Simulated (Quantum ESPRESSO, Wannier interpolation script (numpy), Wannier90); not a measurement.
# Spin Hall response of 2H NbTe2 monolayer, part 2 of 3

Wanted: a Wannier model of 2H NbTe2 monolayer with spin–orbit coupling and its spin Hall conductivity.

Quantum ESPRESSO and Wannier90; PBE, plane waves, spinors with spin–orbit coupling; Wannier interpolation.

So far. Step 3 (Relaxation): Over 8 geometries the lattice constant goes from 3.701 to 3.694 Å and the thickness between the outer atoms from 3.68 to 3.69 Å; the total force ends at 0.0091 eV/Å. Step 4 (SCF on spinors): The run, held to time reversal, converged; its Fermi energy lies at 1.68 eV on this program's zero.

## 8. Wannier90

Level of this step: PBE plane-wave DFT on spinors with spin-orbit coupling, PseudoDojo norm-conserving fully relativistic potentials; Wannier functions (Wannier90).

The subspace is chosen for smoothness across the zone with the frozen states kept; with no localisation steps the functions are the projections of the trial orbitals on that subspace.

The input, w.win:

```
num_wann = 28
num_bands = 94
exclude_bands = 1-28
dis_win_max = 19.94
dis_froz_max = 4.68
dis_num_iter = 100
dis_conv_tol = 1e-7
dis_mix_ratio = 0.8
num_iter = 0
conv_tol = 1e-6
conv_window = 4
num_print_cycles = 50
guiding_centres = true
spinors = true
spn_formatted = true
write_u_matrices = true
begin projections
f=0.000000,0.000000,0.500000:s;d
f=0.333333,0.666667,0.609033:s;p
f=0.333333,0.666667,0.390967:s;p
end projections
begin unit_cell_cart
ang
 3.69426091 0.00000000 0.00000000
 -1.84713046 3.19932380 0.00000000
 0.00000000 0.00000000 16.91000000
end unit_cell_cart
begin atoms_frac
Nb 0.00000000 0.00000000 0.50000000
Te 0.33333333 0.66666667 0.60903301
Te 0.33333333 0.66666667 0.39096699
end atoms_frac
mp_grid = 4 4 1
begin kpoints
 0.0000000000 0.0000000000 0.0000000000
 0.0000000000 0.2500000000 0.0000000000
 0.0000000000 0.5000000000 0.0000000000
 ... (the rest of the uniform mesh)
end kpoints
```

Command:

```
OMP_NUM_THREADS=1 mpirun -n 4 wannier90.x w > wannier90.out
```

Output:

```text
[excerpt: banners, tables of k-points and intermediate centres left out]
                                    SYSTEM
                                    ------
                              Lattice Vectors (Ang)
                    a_1     3.694261   0.000000   0.000000
                    a_2    -1.847130   3.199324   0.000000
                    a_3     0.000000   0.000000  16.910000
                   Unit Cell Volume:     199.86160  (Ang^3)
                        Reciprocal-Space Vectors (Ang^-1)
                    b_1     1.700796   0.981955  -0.000000
                    b_2     0.000000   1.963910   0.000000
                    b_3     0.000000  -0.000000   0.371566
 *----------------------------------------------------------------------------*
 |   Site       Fractional Coordinate          Cartesian Coordinate (Ang)     |
 +----------------------------------------------------------------------------+
 | nb   1   0.00000   0.00000   0.50000   |    0.00000   0.00000   8.45500    |
 | te   1   0.33333   0.66667   0.60903   |   -0.00000   2.13288  10.29875    |
 | te   2   0.33333   0.66667   0.39097   |   -0.00000   2.13288   6.61125    |
 *----------------------------------------------------------------------------*
                                ------------
[... cut ...]
  WF centre and spread   10  ( -0.000002,  0.010681,  8.455000 )     1.48105502
  WF centre and spread   11  (  0.000009, -0.010792,  8.455000 )     1.48106531
  WF centre and spread   12  (  0.000009, -0.010792,  8.455000 )     1.48106529
  WF centre and spread   13  ( -0.000018,  2.132893, 10.284465 )     1.46768492
  WF centre and spread   14  ( -0.000018,  2.132893, 10.284465 )     1.46768493
  WF centre and spread   15  (  0.000006,  2.132879, 10.354837 )     2.39148614
  WF centre and spread   16  (  0.000006,  2.132879, 10.354837 )     2.39148616
  WF centre and spread   17  (  0.000018,  2.154449, 10.263029 )     2.36849015
  WF centre and spread   18  (  0.000018,  2.154449, 10.263029 )     2.36849012
  WF centre and spread   19  ( -0.000001,  2.109162, 10.263046 )     2.36851386
  WF centre and spread   20  ( -0.000001,  2.109162, 10.263046 )     2.36851391
  WF centre and spread   21  ( -0.000018,  2.132893,  6.625535 )     1.46768493
  WF centre and spread   22  ( -0.000018,  2.132893,  6.625535 )     1.46768492
  WF centre and spread   23  (  0.000006,  2.132879,  6.555163 )     2.39148615
  WF centre and spread   24  (  0.000006,  2.132879,  6.555163 )     2.39148614
  WF centre and spread   25  (  0.000018,  2.154449,  6.646971 )     2.36849016
  WF centre and spread   26  (  0.000018,  2.154449,  6.646971 )     2.36849011
  WF centre and spread   27  ( -0.000001,  2.109162,  6.646954 )     2.36851387
  WF centre and spread   28  ( -0.000001,  2.109162,  6.646954 )     2.36851390
  Sum of centres and spreads (  0.000319, 34.116613,236.740000 )    70.36023407
         Spreads (Ang^2)       Omega I      =    39.468459985
        ================       Omega D      =    15.086086999
                               Omega OD     =    15.805686997
    Final Spread (Ang^2)       Omega Total  =    70.360233981
 Writing checkpoint file w.chk... done
 *---------------------------------------------------------------------------*
 |                               PLOTTING                                    |
 *---------------------------------------------------------------------------*
 *===========================================================================*
 *===========================================================================*
 All done: wannier90 exiting
```

Wannier90's subspace iteration was stopped at its cap, which is common practice; the check of the interpolation is the first test of the model.

This step gave:

* gauge-invariant spread: 39.47 Å²
* diagonal spread: 15.09 Å²
* off-diagonal spread: 15.81 Å²
* total spread: 70.36 Å²

## 9. Check of the interpolation

Before any sum the model is held against the path.

The input, w.win:

```
(the same file with)
geninterp = true
```

Command:

```
OMP_NUM_THREADS=1 postw90.x w > geninterp.out
```

Output:

```text
[excerpt: banners, tables of k-points and intermediate centres left out]
                                    SYSTEM
                                    ------
                              Lattice Vectors (Ang)
                    a_1     3.694261   0.000000   0.000000
                    a_2    -1.847130   3.199324   0.000000
                    a_3     0.000000   0.000000  16.910000
                   Unit Cell Volume:     199.86160  (Ang^3)
                        Reciprocal-Space Vectors (Ang^-1)
                    b_1     1.700796   0.981955  -0.000000
                    b_2     0.000000   1.963910   0.000000
                    b_3     0.000000  -0.000000   0.371566
 *----------------------------------------------------------------------------*
 |   Site       Fractional Coordinate          Cartesian Coordinate (Ang)     |
 +----------------------------------------------------------------------------+
 | nb   1   0.00000   0.00000   0.50000   |    0.00000   0.00000   8.45500    |
 | te   1   0.33333   0.66667   0.60903   |   -0.00000   2.13288  10.29875    |
 | te   2   0.33333   0.66667   0.39097   |   -0.00000   2.13288   6.61125    |
 *----------------------------------------------------------------------------*
 *-------------------------------- POSTW90 -----------------------------------*
 |  Number of Wannier Functions               :                28             |
 |  Number of electrons per state             :                 1             |
 |  Scissor shift applied to conduction bands :             0.000             |
 |  Number of valence bands                   :       not defined             |
 |  Fermi energy (eV)                         :             0.000             |
 |  Output verbosity (1=low, 5=high)          :                 1             |
[... cut ...]
 *----------------------------------------------------------------------------*
 *----------------------------------------------------------------------------*
 *------------------------Generic Band Interpolation--------------------------*
 |  Compute Properties at given k-points      :                 T             |
 |  Calculate band gradients                  :                 F             |
 |  Write data into a single file             :                 T             |
 *----------------------------------------------------------------------------*
 *---------------------------------- K-MESH ----------------------------------*
 +----------------------------------------------------------------------------+
 |                    Distance to Nearest-Neighbour Shells                    |
 |                    ------------------------------------                    |
 |          Shell             Distance (Ang^-1)          Multiplicity         |
 |          -----             -----------------          ------------         |
 +----------------------------------------------------------------------------+
 | The b-vectors are chosen automatically                                     |
 | The following shells are used:                       1,  2                 |
 +----------------------------------------------------------------------------+
 |                        Shell   # Nearest-Neighbours                        |
 |                        -----   --------------------                        |
 |                          1               2                                 |
 |                          2               6                                 |
 +----------------------------------------------------------------------------+
 | Completeness relation is fully satisfied [Eq. (B1), PRB 56, 12847 (1997)]  |
 +----------------------------------------------------------------------------+
 |                  b_k Vectors (Ang^-1) and Weights (Ang^2)                  |
 |                  ----------------------------------------                  |
 |            No.         b_k(x)      b_k(y)      b_k(z)        w_b           |
 |            ---        --------------------------------     --------        |
 +----------------------------------------------------------------------------+
 |                           b_k Directions (Ang^-1)                          |
 |                           -----------------------                          |
 |            No.           x           y           z                         |
 |            ---        --------------------------------                     |
 +----------------------------------------------------------------------------+
 Reading restart information from file w.chk :
 written on   at 00:42:51 ... done
 *---------------------------------------------------------------------------*
 |                      Generic Band Interpolation routines                  |
 *---------------------------------------------------------------------------*
 |                                All done.                                  |
 *---------------------------------------------------------------------------*
 *===========================================================================*
 *===========================================================================*
 All done: postw90 exiting
```

Wannier model against the run's bands. The electronic bands at the labelled points (eV, zero at the Fermi level; # counts the bands kept):

| point | #9 | #10 | #11 | #12 | #13 | #14 | #15 | #16 |
| --- | --- | --- | --- | --- | --- | --- | --- | --- |
| Γ | -0.68 | -0.68 | -0.34 | -0.34 | 0.24 | 0.24 | 2.64 | 2.64 |
| halfway | -1.08 | -1.08 | -0.70 | -0.70 | -0.19 | -0.19 | 1.94 | 1.94 |
| M | -1.36 | -1.36 | -0.38 | -0.38 | -0.27 | -0.27 | 1.97 | 1.97 |
| halfway | -1.60 | -1.39 | -1.10 | -1.06 | 0.26 | 0.37 | 1.87 | 1.89 |
| K | -2.38 | -2.27 | -1.47 | -1.42 | 0.85 | 1.03 | 1.59 | 1.61 |
| halfway | -1.41 | -1.22 | -0.87 | -0.60 | -0.10 | -0.02 | 1.56 | 1.71 |
| Γ | -0.68 | -0.68 | -0.34 | -0.34 | 0.24 | 0.24 | 2.64 | 2.64 |

The same for DFT:

| point | #9 | #10 | #11 | #12 | #13 | #14 | #15 | #16 |
| --- | --- | --- | --- | --- | --- | --- | --- | --- |
| Γ | -0.68 | -0.68 | -0.34 | -0.34 | 0.24 | 0.24 | 2.64 | 2.64 |
| M | -1.36 | -1.36 | -0.38 | -0.38 | -0.27 | -0.27 | 1.97 | 1.97 |
| K | -2.48 | -2.31 | -1.40 | -1.38 | 0.39 | 0.58 | 1.58 | 1.60 |
| Γ | -0.68 | -0.68 | -0.34 | -0.34 | 0.24 | 0.24 | 2.64 | 2.64 |

This step gave:

- miss along the path near the Fermi energy, r.m.s.: 0.0929 eV
- miss along the path near the Fermi energy, largest: 0.4705 eV

[end of part 2 of 3]

[Logs and program files are shortened in this print: banners, set-up blocks, solver, clock and traceback lines can be left out without a mark of their own.]

[Logs are printed without paths, hosts, clocks, repeated set-up lines and the standing remarks that a program may print on its own settings, such as how far it seeks lower states.]

[Hosts, paths, dates, database ids (printed as entryN), source tags and the programs' standing remarks are cut or masked in the printed files.]

[Where a cell is said to come from a database of computed structures, the database is the Materials Project.]

[Lattice constants of own cells that a recipe calls measured were typed without a cited source.]

[This study's Quantum ESPRESSO runs used version 7.5.]
